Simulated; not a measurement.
**Scatterers in a linear Tc chain**

Which defect blocks the current most, and in which spin?

Calculated with an electronic-structure code; DFT PBE, plane waves, PAW; relaxation of a chain's period, in the first sound run; inputs show where later runs differ.

## Step 1: Starting point

The cell holds 1 atom: 1 Tc. Its edges and angles: a = 7.500 Å, b = 7.500 Å, c = 2.734 Å, α = 90.0°, β = 90.0°, γ = 90.0°. Vacuum lies along a and b. The structure's axis is c.

## Step 2: Relaxation of atoms and period

Band widths follow the bond lengths, so the chain is relaxed first. The atoms and the third cell vector are free; the box across stays fixed as vacuum. Moments are seeded so that a magnetic state can form if it lies lower. A Fermi-Dirac smearing is set since the result may be a metal. The pressure printed is a third of the stress's trace over the whole box, vacuum included; only the stress along the axis is relaxed.

input.yaml reads:

```yaml
crystal:
  lattice:
    - [7.5, 0.0, 0.0]
    - [0.0, 7.5, 0.0]
    - [0.0, 0.0, 2.7342]
  atoms:
    - { symbol: Tc, position: [0.5, 0.5, 0.0], spin: 2.0 }
magnetization:
  spin_polarized: true
kpoints:
  mp_grid: { grid: [1, 1, 30] }
scf:
  occupations: { method: fermi_dirac, width: 0.05 }
hamiltonian:
  xc: pbe
relax:
  cell: { fix: [a, b, alpha, beta, gamma] }
  max_steps: 60
```

Run with:

```console
dft run input.yaml --threads 4 --pin off --max-ram 8192MiB --backend cpu --events-out ev --progress --plain --runs-dir out
```

Numbers of over 12 decimals in the logs are rounded to 6 here.

What it wrote:

```text
Engine: dft, aarch64-unknown-linux-gnu
Pseudopotentials: kind: paw
Pseudopotential: Tc, paw, valence charge 15, recommended cutoff 500 eV (normal), Tc.paw
Functional definition: PBE
  parameter kappa = 0.804
  parameter beta = 0.066725
  exchange = pbe_x(kappa = kappa, mu = beta*pi^2/3)
  correlation = pbe_c(beta = beta)
Crystal: 1 atoms, lattice volume = 153.799 Å³
Basis set: ecut = 500 eV, 3865 PW (Γ), exchange–correlation on 120×120×40 points (8 copies of the dense FFT grid, shifted against one another)
Bands: 13, of which v1, the nominal top of the filled ones, is band 8 counted from 1 (7 counted from 0)
Symmetry: 16 space group operations
Space group: P4/mmm (ITA 123), of the structure as read, at distance tolerance 5.4e-5 Å
Magnetic group: BNS 123.339 (UNI 999), of the structure as read, at distance tolerance 5.4e-5 Å
k-points: 16 of 30
Non-local potential: Tc, projectors of the file, l = 0: 3, l = 1: 3, l = 2: 2, l = 3: 2
PAW form: soft (Blöchl's): semilocal exchange-correlation on the pseudo side does not see the compensation charge
PAW one-centre angular grid: Tc, 590 points (default); XC on 64 Gauss nodes
Initial density: superposition of atomic densities (neutral atoms: chi_scale 0, normalization atom)
Starting moments: Σ|m| = 2 μB on 1 of 1 site
Initial wavefunctions: pseudopotential atomic-orbital guess
Functional: x = pbe(κ = 0.804, μ = 0.219515), c = pbe(β = 0.066725)
SCF iter   1: F=—  HF=-5392.503213 eV  |F-HF|=—  |Δ(HF+E_count)|=         —  Δρ=1.87e-2 (↑1.80e-2 ↓1.87e-2)  dr2=1.32e0  dr2_m=3.32e-1  M=2.543 μB ∫|m|=2.543 μB  β_m=0.30  ethr=3.10e-3  ⟨swp⟩=5.4  Hψ=2221  notcnv=0
Mixer restart at iter 1: flushing history
preconditioner: auto → LDOS  [metal: Δε(μ)=0.048 eV  Ē_g=4.677 eV  σ=0.050 eV  W_gap=0.23  n_scr=12 (ndim 8)  ℏωp=7.9 eV  f_vac=0.616  D(μ)=4.49/eV (n_scr^D=20)]
spin=Collinear: LDOS preconditioning applied to the charge; magnetization (m = ρ↑ − ρ↓) channel mixes plain (no charge-response kernel on spin).
SCF iter   2: F=—  HF=-5392.638199 eV  |F-HF|=—  |Δ(HF+E_count)|=   1.35e-1  Δρ=1.34e-2 (↑1.32e-2 ↓1.34e-2)  dr2=6.84e-1  dr2_m=1.81e-1  M=2.677 μB ∫|m|=2.677 μB  β_m=0.65  ethr=3.10e-3  ⟨swp⟩=2.2  Hψ=845  notcnv=0  defer=2
SCF iter   3: F=—  HF=-5392.862804 eV  |F-HF|=—  |Δ(HF+E_count)|=   2.25e-1  Δρ=5.85e-3 (↑5.85e-3 ↓5.17e-3)  dr2=5.83e-2  dr2_m=3.42e-2  M=3.222 μB ∫|m|=3.222 μB  β_m=0.82  ethr=3.10e-3  ⟨swp⟩=3.1  Hψ=814  notcnv=0  defer=2
SCF iter   4: F=—  HF=-5392.981333 eV  |F-HF|=—  |Δ(HF+E_count)|=         —  Δρ=4.99e-3 (↑4.99e-3 ↓4.05e-3)  dr2=1.52e-2  dr2_m=2.53e-2  M=3.696 μB ∫|m|=3.696 μB  β_m=0.82  ethr=3.88e-4  ⟨swp⟩=3.2  Hψ=1046  notcnv=0  defer=4
Mixer restart at iter 4: flushing history
SCF iter   5: F=—  HF=-5392.981420 eV  |F-HF|=—  |Δ(HF+E_count)|=   8.69e-5  Δρ=1.87e-3 (↑1.87e-3 ↓1.24e-3)  dr2=2.52e-3  dr2_m=3.16e-3  M=3.744 μB ∫|m|=3.744 μB  β_m=0.91  ethr=1.02e-4  ⟨swp⟩=2.1  Hψ=765  notcnv=0  defer=5
SCF iter   6: F=—  HF=-5392.981896 eV  |F-HF|=—  |Δ(HF+E_count)|=   4.76e-4  Δρ=5.56e-4 (↑5.56e-4 ↓2.54e-4)  dr2=6.67e-4  dr2_m=1.64e-4  M=3.787 μB ∫|m|=3.787 μB  β_m=0.91  ethr=1.68e-5  ⟨swp⟩=2.5  Hψ=721  notcnv=0  defer=5
SCF iter   7: F=—  HF=-5392.981859 eV  |F-HF|=—  |Δ(HF+E_count)|=   3.69e-5  Δρ=1.41e-4 (↑1.41e-4 ↓1.24e-4)  dr2=2.55e-5  dr2_m=1.62e-5  M=3.790 μB ∫|m|=3.790 μB  β_m=0.95  ethr=4.45e-6  ⟨swp⟩=2.6  Hψ=770  notcnv=0  defer=5
SCF iter   8: F=—  HF=-5392.981872 eV  |F-HF|=—  |Δ(HF+E_count)|=   1.33e-5  Δρ=3.01e-5 (↑2.63e-5 ↓3.01e-5)  dr2=3.32e-6  dr2_m=9.36e-8  M=3.790 μB ∫|m|=3.790 μB  β_m=0.96  ethr=1.70e-7  ⟨swp⟩=2.5  Hψ=771  notcnv=0  defer=5
SCF iter   9: F=—  HF=-5392.981874 eV  |F-HF|=—  |Δ(HF+E_count)|=   1.68e-6  Δρ=4.33e-6 (↑4.33e-6 ↓4.16e-6)  dr2=9.05e-8  dr2_m=1.93e-9  M=3.790 μB ∫|m|=3.790 μB  β_m=0.98  ethr=2.21e-8  ⟨swp⟩=2.2  Hψ=666  notcnv=0  defer=5
SCF iter  10: F=-5392.981874 eV  HF=-5392.981874 eV  |F-HF|=5.59e-9  |Δ(HF+E_count)|=   7.83e-8  Δρ=8.30e-7 (↑8.30e-7 ↓7.34e-7)  dr2=1.02e-9  dr2_m=3.45e-10  M=3.790 μB ∫|m|=3.790 μB  ethr=6.04e-10  ⟨swp⟩=2.2  Hψ=1354  notcnv=0
SCF 1 converged in 10 iterations: F = -5392.981874 eV  dr2 = 1.02e-9
  greatest PAW one-centre occupation: 0.989 electrons in one spin orbital (limit 2), on the Tc atom at site 0 (counted from 0), in its partial waves of l = 0
relax step   1: F+E_penalty+E_count = -5392.98187421 eV  Δ(F+E_penalty+E_count) = +0.000e0 eV  max|allowed force component| = 0.000e0 eV/Å  Δτ_max = 0.0000 Å  P = -1.375 GPa  Ω = 153.799 Å³  fix = [a, b, alpha, beta, gamma]  reactions: a -0.162, b -0.162 GPa  (10 SCF iters, dr2 threshold 1.00e-7 eV, accepted)
Crystal: 1 atoms, lattice volume = 146.301 Å³
Basis set: ecut = 500 eV, 3745 PW (Γ), exchange–correlation on 120×120×40 points (8 copies of the dense FFT grid, shifted against one another)
Initial density: handed on by an earlier stage of this run
Starting moments: Σ|m| = 2 μB on 1 of 1 site; this step starts from the density that it was given
Initial wavefunctions: those handed on with the density
iter 1 solved again at ethr=9.85e-5 eV; its pass at ethr=3.10e-3 eV (dr2=1.48e-2 eV) is discarded
SCF iter   1: F=—  HF=-5393.183452 eV  |F-HF|=—  |Δ(HF+E_count)|=         —  Δρ=6.93e-3 (↑6.93e-3 ↓4.85e-3)  dr2=1.56e-2  dr2_m=4.16e-2  M=3.401 μB ∫|m|=3.401 μB  β_m=0.30  ethr=9.85e-5  ⟨swp⟩=1.0  Hψ=2904  notcnv=0
preconditioner: auto → LDOS  [metal: Δε(μ)=0.011 eV  Ē_g=5.028 eV  σ=0.050 eV  W_gap=0.05  n_scr=12 (ndim 8)  ℏωp=8.1 eV  f_vac=0.658  D(μ)=2.48/eV (n_scr^D=12)]
spin=Collinear: LDOS preconditioning applied to the charge; magnetization (m = ρ↑ − ρ↓) channel mixes plain (no charge-response kernel on spin).
SCF iter   2: F=—  HF=-5393.175071 eV  |F-HF|=—  |Δ(HF+E_count)|=   8.38e-3  Δρ=4.94e-3 (↑4.94e-3 ↓3.61e-3)  dr2=6.89e-3  dr2_m=2.21e-2  M=3.386 μB ∫|m|=3.386 μB  β_m=0.65  ethr=9.85e-5  ⟨swp⟩=2.1  Hψ=530  notcnv=0
SCF iter   3: F=—  HF=-5393.168501 eV  |F-HF|=—  |Δ(HF+E_count)|=   6.57e-3  Δρ=6.81e-4 (↑6.81e-4 ↓5.22e-4)  dr2=1.74e-4  dr2_m=4.15e-4  M=3.321 μB ∫|m|=3.322 μB  β_m=0.76  ethr=4.59e-5  ⟨swp⟩=2.5  Hψ=811  notcnv=0
SCF iter   4: F=—  HF=-5393.168884 eV  |F-HF|=—  |Δ(HF+E_count)|=   3.82e-4  Δρ=1.62e-4 (↑1.62e-4 ↓1.30e-4)  dr2=2.03e-5  dr2_m=2.11e-5  M=3.300 μB ∫|m|=3.300 μB  β_m=0.88  ethr=1.16e-6  ⟨swp⟩=2.8  Hψ=818  notcnv=0
SCF iter   5: F=—  HF=-5393.168969 eV  |F-HF|=—  |Δ(HF+E_count)|=   8.49e-5  Δρ=4.19e-5 (↑4.19e-5 ↓2.56e-5)  dr2=3.10e-6  dr2_m=1.35e-6  M=3.287 μB ∫|m|=3.287 μB  β_m=0.94  ethr=1.35e-7  ⟨swp⟩=2.4  Hψ=749  notcnv=0
[...]
relax step   5: F+E_penalty+E_count = -5393.75779309 eV  Δ(F+E_penalty+E_count) = -1.870e-1 eV  max|allowed force component| = 0.000e0 eV/Å  Δτ_max = 0.0000 Å  P = -0.800 GPa  Ω = 123.808 Å³  energy of the carried Pulay correction = +2.620e-4 eV  fix = [a, b, alpha, beta, gamma]  reactions: a -0.237, b -0.237 GPa  (12 SCF iters, dr2 threshold 1.00e-7 eV, accepted)
[...]
relax step   6: F+E_penalty+E_count = -5393.64257566 eV  Δ(F+E_penalty+E_count) = +1.152e-1 eV  max|allowed force component| = 0.000e0 eV/Å  Δτ_max = 0.0000 Å  P = +2.434 GPa  Ω = 116.450 Å³  energy of the carried Pulay correction = +3.301e-4 eV  fix = [a, b, alpha, beta, gamma]  (8 SCF iters, dr2 threshold 1.00e-7 eV, rejected (line search))
[...]
relax step   7: F+E_penalty+E_count = -5393.76848674 eV  Δ(F+E_penalty+E_count) = -1.069e-2 eV  max|allowed force component| = 0.000e0 eV/Å  Δτ_max = 0.0000 Å  P = -0.287 GPa  Ω = 122.347 Å³  energy of the carried Pulay correction = +2.753e-4 eV  fix = [a, b, alpha, beta, gamma]  reactions: a -0.239, b -0.239 GPa  (10 SCF iters, accepted)
[...]
relax step   8: F+E_penalty+E_count = -5393.76889712 eV  Δ(F+E_penalty+E_count) = -4.104e-4 eV  max|allowed force component| = 0.000e0 eV/Å  Δτ_max = 0.0000 Å  P = -0.150 GPa  Ω = 121.983 Å³  energy of the carried Pulay correction = +2.787e-4 eV  fix = [a, b, alpha, beta, gamma]  reactions: a -0.239, b -0.239 GPa  (7 SCF iters, dr2 threshold 1.00e-7 eV, accepted)
Basis set: ecut = 500 eV, 3055 PW (Γ), exchange–correlation on 120×120×32 points (8 copies of the dense FFT grid, shifted against one another)
Initial wavefunctions: pseudopotential atomic-orbital guess (no wavefunctions were taken with the density)
iter 1 solved again at ethr=1.52e-7 eV; its pass at ethr=3.10e-3 eV (dr2=2.29e-5 eV) is discarded
SCF iter   1: F=—  HF=-5393.768488 eV  |F-HF|=—  |Δ(HF+E_count)|=         —  Δρ=5.55e-5 (↑5.54e-5 ↓5.55e-5)  dr2=3.67e-6  dr2_m=1.28e-11  M=0.000 μB ∫|m|=0.000 μB  β_m=0.65  ethr=1.52e-7  ⟨swp⟩=3.6  Hψ=3640  notcnv=0
preconditioner: auto → Resta (q_TF=auto, 1.924 Å⁻¹)  ε∞=2.9  [insulator: Δε(μ)=0.217 eV  Ē_g=6.377 eV  σ=0.050 eV  W_gap=0.73  n_scr=20 (ndim 8)  ℏωp=8.9 eV  f_vac=0.660  D(μ)=1.50/eV (n_scr^D=8)  ε∞_Penn≈2.9  vacuum switching on, ρ_ref=2.9e-3 e/Å³]
spin=Collinear: Resta preconditioning applied to the charge; magnetization (m = ρ↑ − ρ↓) channel mixes plain (no charge-response kernel on spin).
SCF iter   2: F=—  HF=-5393.768491 eV  |F-HF|=—  |Δ(HF+E_count)|=   2.98e-6  Δρ=2.11e-5 (↑2.11e-5 ↓2.10e-5)  dr2=5.03e-7  dr2_m=6.50e-12  M=0.000 μB ∫|m|=0.000 μB  β_m=0.45  ethr=2.44e-8  ⟨swp⟩=2.9  Hψ=664  notcnv=0
SCF iter   3: F=—  HF=-5393.768493 eV  |F-HF|=—  |Δ(HF+E_count)|=   2.25e-6  Δρ=1.43e-5 (↑1.43e-5 ↓1.43e-5)  dr2=1.94e-7  dr2_m=4.51e-12  M=0.000 μB ∫|m|=0.000 μB  β_m=0.72  ethr=3.36e-9  ⟨swp⟩=2.4  Hψ=572  notcnv=0
SCF iter   4: F=—  HF=-5393.768496 eV  |F-HF|=—  |Δ(HF+E_count)|=   2.50e-6  Δρ=3.99e-6 (↑3.99e-6 ↓3.95e-6)  dr2=9.53e-8  dr2_m=1.15e-12  M=0.000 μB ∫|m|=0.000 μB  β_m=0.86  ethr=1.29e-9  ⟨swp⟩=2.7  Hψ=649  notcnv=0
SCF iter   5: F=—  HF=-5393.768496 eV  |F-HF|=—  |Δ(HF+E_count)|=   3.08e-7  Δρ=7.29e-7 (↑7.22e-7 ↓7.29e-7)  dr2=2.77e-9  dr2_m=1.71e-13  M=0.000 μB ∫|m|=0.000 μB  β_m=0.93  ethr=6.36e-10  ⟨swp⟩=2.1  Hψ=632  notcnv=0
SCF iter   6: F=—  HF=-5393.768496 eV  |F-HF|=—  |Δ(HF+E_count)|=   1.21e-8  Δρ=1.03e-7 (↑9.95e-8 ↓1.03e-7)  dr2=5.34e-11  dr2_m=1.70e-14  M=0.000 μB ∫|m|=0.000 μB  β_m=0.97  ethr=1.85e-11  ⟨swp⟩=2.0  Hψ=614  notcnv=0
SCF iter   7: F=—  HF=-5393.768496 eV  |F-HF|=—  |Δ(HF+E_count)|=   1.20e-7  Δρ=6.36e-8 (↑6.36e-8 ↓6.36e-8)  dr2=8.00e-12  dr2_m=1.64e-15  M=0.000 μB ∫|m|=0.000 μB  β_m=0.89  ethr=1.00e-12  ⟨swp⟩=2.6  Hψ=662  notcnv=0
SCF iter   8: F=—  HF=-5393.768496 eV  |F-HF|=—  |Δ(HF+E_count)|=  5.46e-12  Δρ=2.55e-8 (↑2.55e-8 ↓2.50e-8)  dr2=1.35e-12  dr2_m=6.13e-16  M=0.000 μB ∫|m|=0.000 μB  β_m=0.95  ethr=1.00e-12  ⟨swp⟩=1.0  Hψ=416  notcnv=0
SCF iter   9: F=-5393.768496 eV  HF=-5393.768496 eV  |F-HF|=9.09e-13  |Δ(HF+E_count)|=  1.18e-11  Δρ=6.07e-9 (↑6.07e-9 ↓5.91e-9)  dr2=2.61e-13  dr2_m=2.53e-17  M=0.000 μB ∫|m|=0.000 μB  ethr=1.00e-12  ⟨swp⟩=4.1  Hψ=1558  notcnv=0
the starting moments were not kept: the SCF closed with an absolute magnetisation of 1.1e-8 μB, where they sum to 2 μB in size (1 site). That is at most 0.1 of that sum. Measured as dr2_m measures the in/out step, that magnetisation stands 5.3e-17 eV from none, at or under the dr2_threshold of 1.0e-11 eV: it is no larger than a step whose dr2_m would equal this threshold.
SCF 9 converged in 9 iterations: F = -5393.768496 eV  dr2 = 2.61e-13
relax step   9: F+E_penalty+E_count = -5393.76849589 eV  Δ(F+E_penalty+E_count) = +4.012e-4 eV  max|allowed force component| = 0.000e0 eV/Å  Δτ_max = 0.0000 Å  P = -0.149 GPa  Ω = 121.983 Å³  fix = [a, b, alpha, beta, gamma]  reactions: a -0.238, b -0.238 GPa  stress off target by 3.04e-2 GPa on what of the cell is left free  SCF on the basis re-selected at this cell (its energy is not comparable with the rows above)  (9 SCF iters)
basis re-selected at this cell: Δ(F+E_penalty+E_count) = +4.012e-4 eV, ΔP = +0.001 GPa vs the last step (what re-selecting the basis moved, of the pressure what is left beyond the Pulay correction that the steps carried, after the strain that the cell walked since its last selection, with what the two solves' SCF thresholds leave and, on support functions, any second-order correction that the steps lacked; it is no measure of the basis error at this ecutwfc). The dense FFT grid was sized anew with the basis: this SCF ran on 60×60×16 points, the steps before it on 60×60×20, so part of this shift can come from that change (see relax.cell in the input reference). [rest of the remark cut]
SCF converged after 9 iterations
Magnetization: 0.0000 μB (7.5000 up, 7.5000 down)
Absolute magnetization: 0.0000 μB (∫|ρ↑−ρ↓|, with the PAW one-centre terms)
Spin contamination: 0.0000 ħ² per cell (⟨S²⟩ above its minimum at these occupations)
Per-site moments (μB) at R_I (Å): [(7.041380372937136e-9, 0.894539)]
Free energy (F): -5393.768496 eV
Harris-Foulkes:  -5393.768496 eV  (|F-HF|=9.09e-13)
Internal energy: -5393.755584 eV  (E = F + TS)
E sigma→0 (E₀):  -5393.762040 eV
Entropy (-TS):   -0.012912 eV (-12.912 meV/atom)
Fermi energy:    -1.607522 eV
--- Per-component energies (eV) ---
  E_band       = -403.009602
  E_kinetic    = 627.336417
  E_local      = -4125.081463  (includes V_loc(G=0)·N_el)
  E_nonlocal   = 286.942948
  E_hartree    = 1609.370681
  E_xc         = -236.427212
  E_vxc        = -290.621785  (∫ρ·V_xc dr)
  E_paw        = -3278.554655  (= ΣΔE_a)
  E_vpaw       = -120.327090  (= ΣTr[D̂ρ^β])
  E_aug_tail   = -0.000029  (compensation charges beyond the density's cutoff)
  E_ewald      = -277.342272
  E_smearing   = -0.012912  (= −TS)
  E_closure    = 0.000000  (closes the sum)
  Σ components = -5393.768496   (vs F -5393.768496, Δ=0.00e0)
--- Forces (eV/Å), atoms counted from 1 ---
  atom   1  Tc     0.00000000    -0.00000000     0.00000000
  max |Σ_I F_I| component: 6.31e-29 eV/Å
--- Stress (GPa, compression-positive) ---
       -0.238345       0.000000       0.000000
        0.000000      -0.238345       0.000000
        0.000000       0.000000       0.030437
  P = ⅓ Tr σ = -0.1488 GPa (-1.488 kbar)
--- Relaxed structure (8 steps of the walk, 7 accepted, 1 SCFs on fresh bases) ---
  F+E_penalty+E_count = -5393.76849589 eV   max|allowed force component| = 0.000e0 eV/Å   (the final SCF, on the basis selected at the relaxed cell)
  cell:  # Å, volume = 121.9826 Å³
    - [7.5, 0.0, 0.0]
    - [0.0, 7.5, 0.0]
    - [0.0, 0.0, 2.168580]
  atoms:
    - { symbol: Tc, position: [0.5, 0.5, 0.0] }
```

Run time: 12 s. Hardware: 4 threads of Arm Neoverse V2, shared host; peak memory 0.46 GiB; 44 s of CPU time.

The steps of the relaxation:

| step | energy less that of the first step (eV) | largest force component (eV/Å) | pressure (GPa) | volume (Å³) |
| --- | --- | --- | --- | --- |
| 1 | 0.0000 | 0.0000 | -1.38 | 153.80 |
| 2 | -0.1871 | 0.0000 | -1.55 | 146.30 |
| 3 | -0.4016 | 0.0000 | -1.65 | 138.80 |
| 4 | -0.5889 | 0.0000 | -1.09 | 131.31 |
| 5 | -0.7759 | 0.0000 | -0.80 | 123.81 |
| 6 | -0.6607 | 0.0000 | 2.43 | 116.45 |
| 7 | -0.7866 | 0.0000 | -0.29 | 122.35 |
| 8 | -0.7870 | 0.0000 | -0.15 | 121.98 |
| 9* | -0.7866 | 0.0000 | -0.15 | 121.98 |

Relaxation steps marked * repeat the geometry before them on a plane-wave basis chosen anew for their cell, so energy and pressure can jump there. Relaxation step 6 was tried and not accepted.

| cell as run | before | after | change |
| --- | --- | --- | --- |
| c (Å) | 2.734 | 2.169 | -20.7 % |

The relaxed structure:

```xyz
1
Lattice="7.5000 0.0000 0.0000 0.0000 7.5000 0.0000 0.0000 0.0000 2.1686" Properties=species:S:1:pos:R:3
Tc    3.7500    3.7500    0.0000
```

Numbers from this step:

* energy at zero smearing: -5393.7620 eV
* cell length along the wire: 2.169 Å

The cell's length comes to 2.169 Å with no moment. That is -21 % against the start, more than a small adjustment.

The cell shrank by 20.7 % in its periodic edges.

(Continued in part 2 of 4.)

[Logs are printed without paths, hosts, clocks, repeated set-up lines and the standing remarks that a program may print on its own settings, such as how far it seeks lower states.]

[Hosts, paths, dates, database ids (printed as entryN), source tags and the programs' standing remarks are cut or masked in the printed files.]
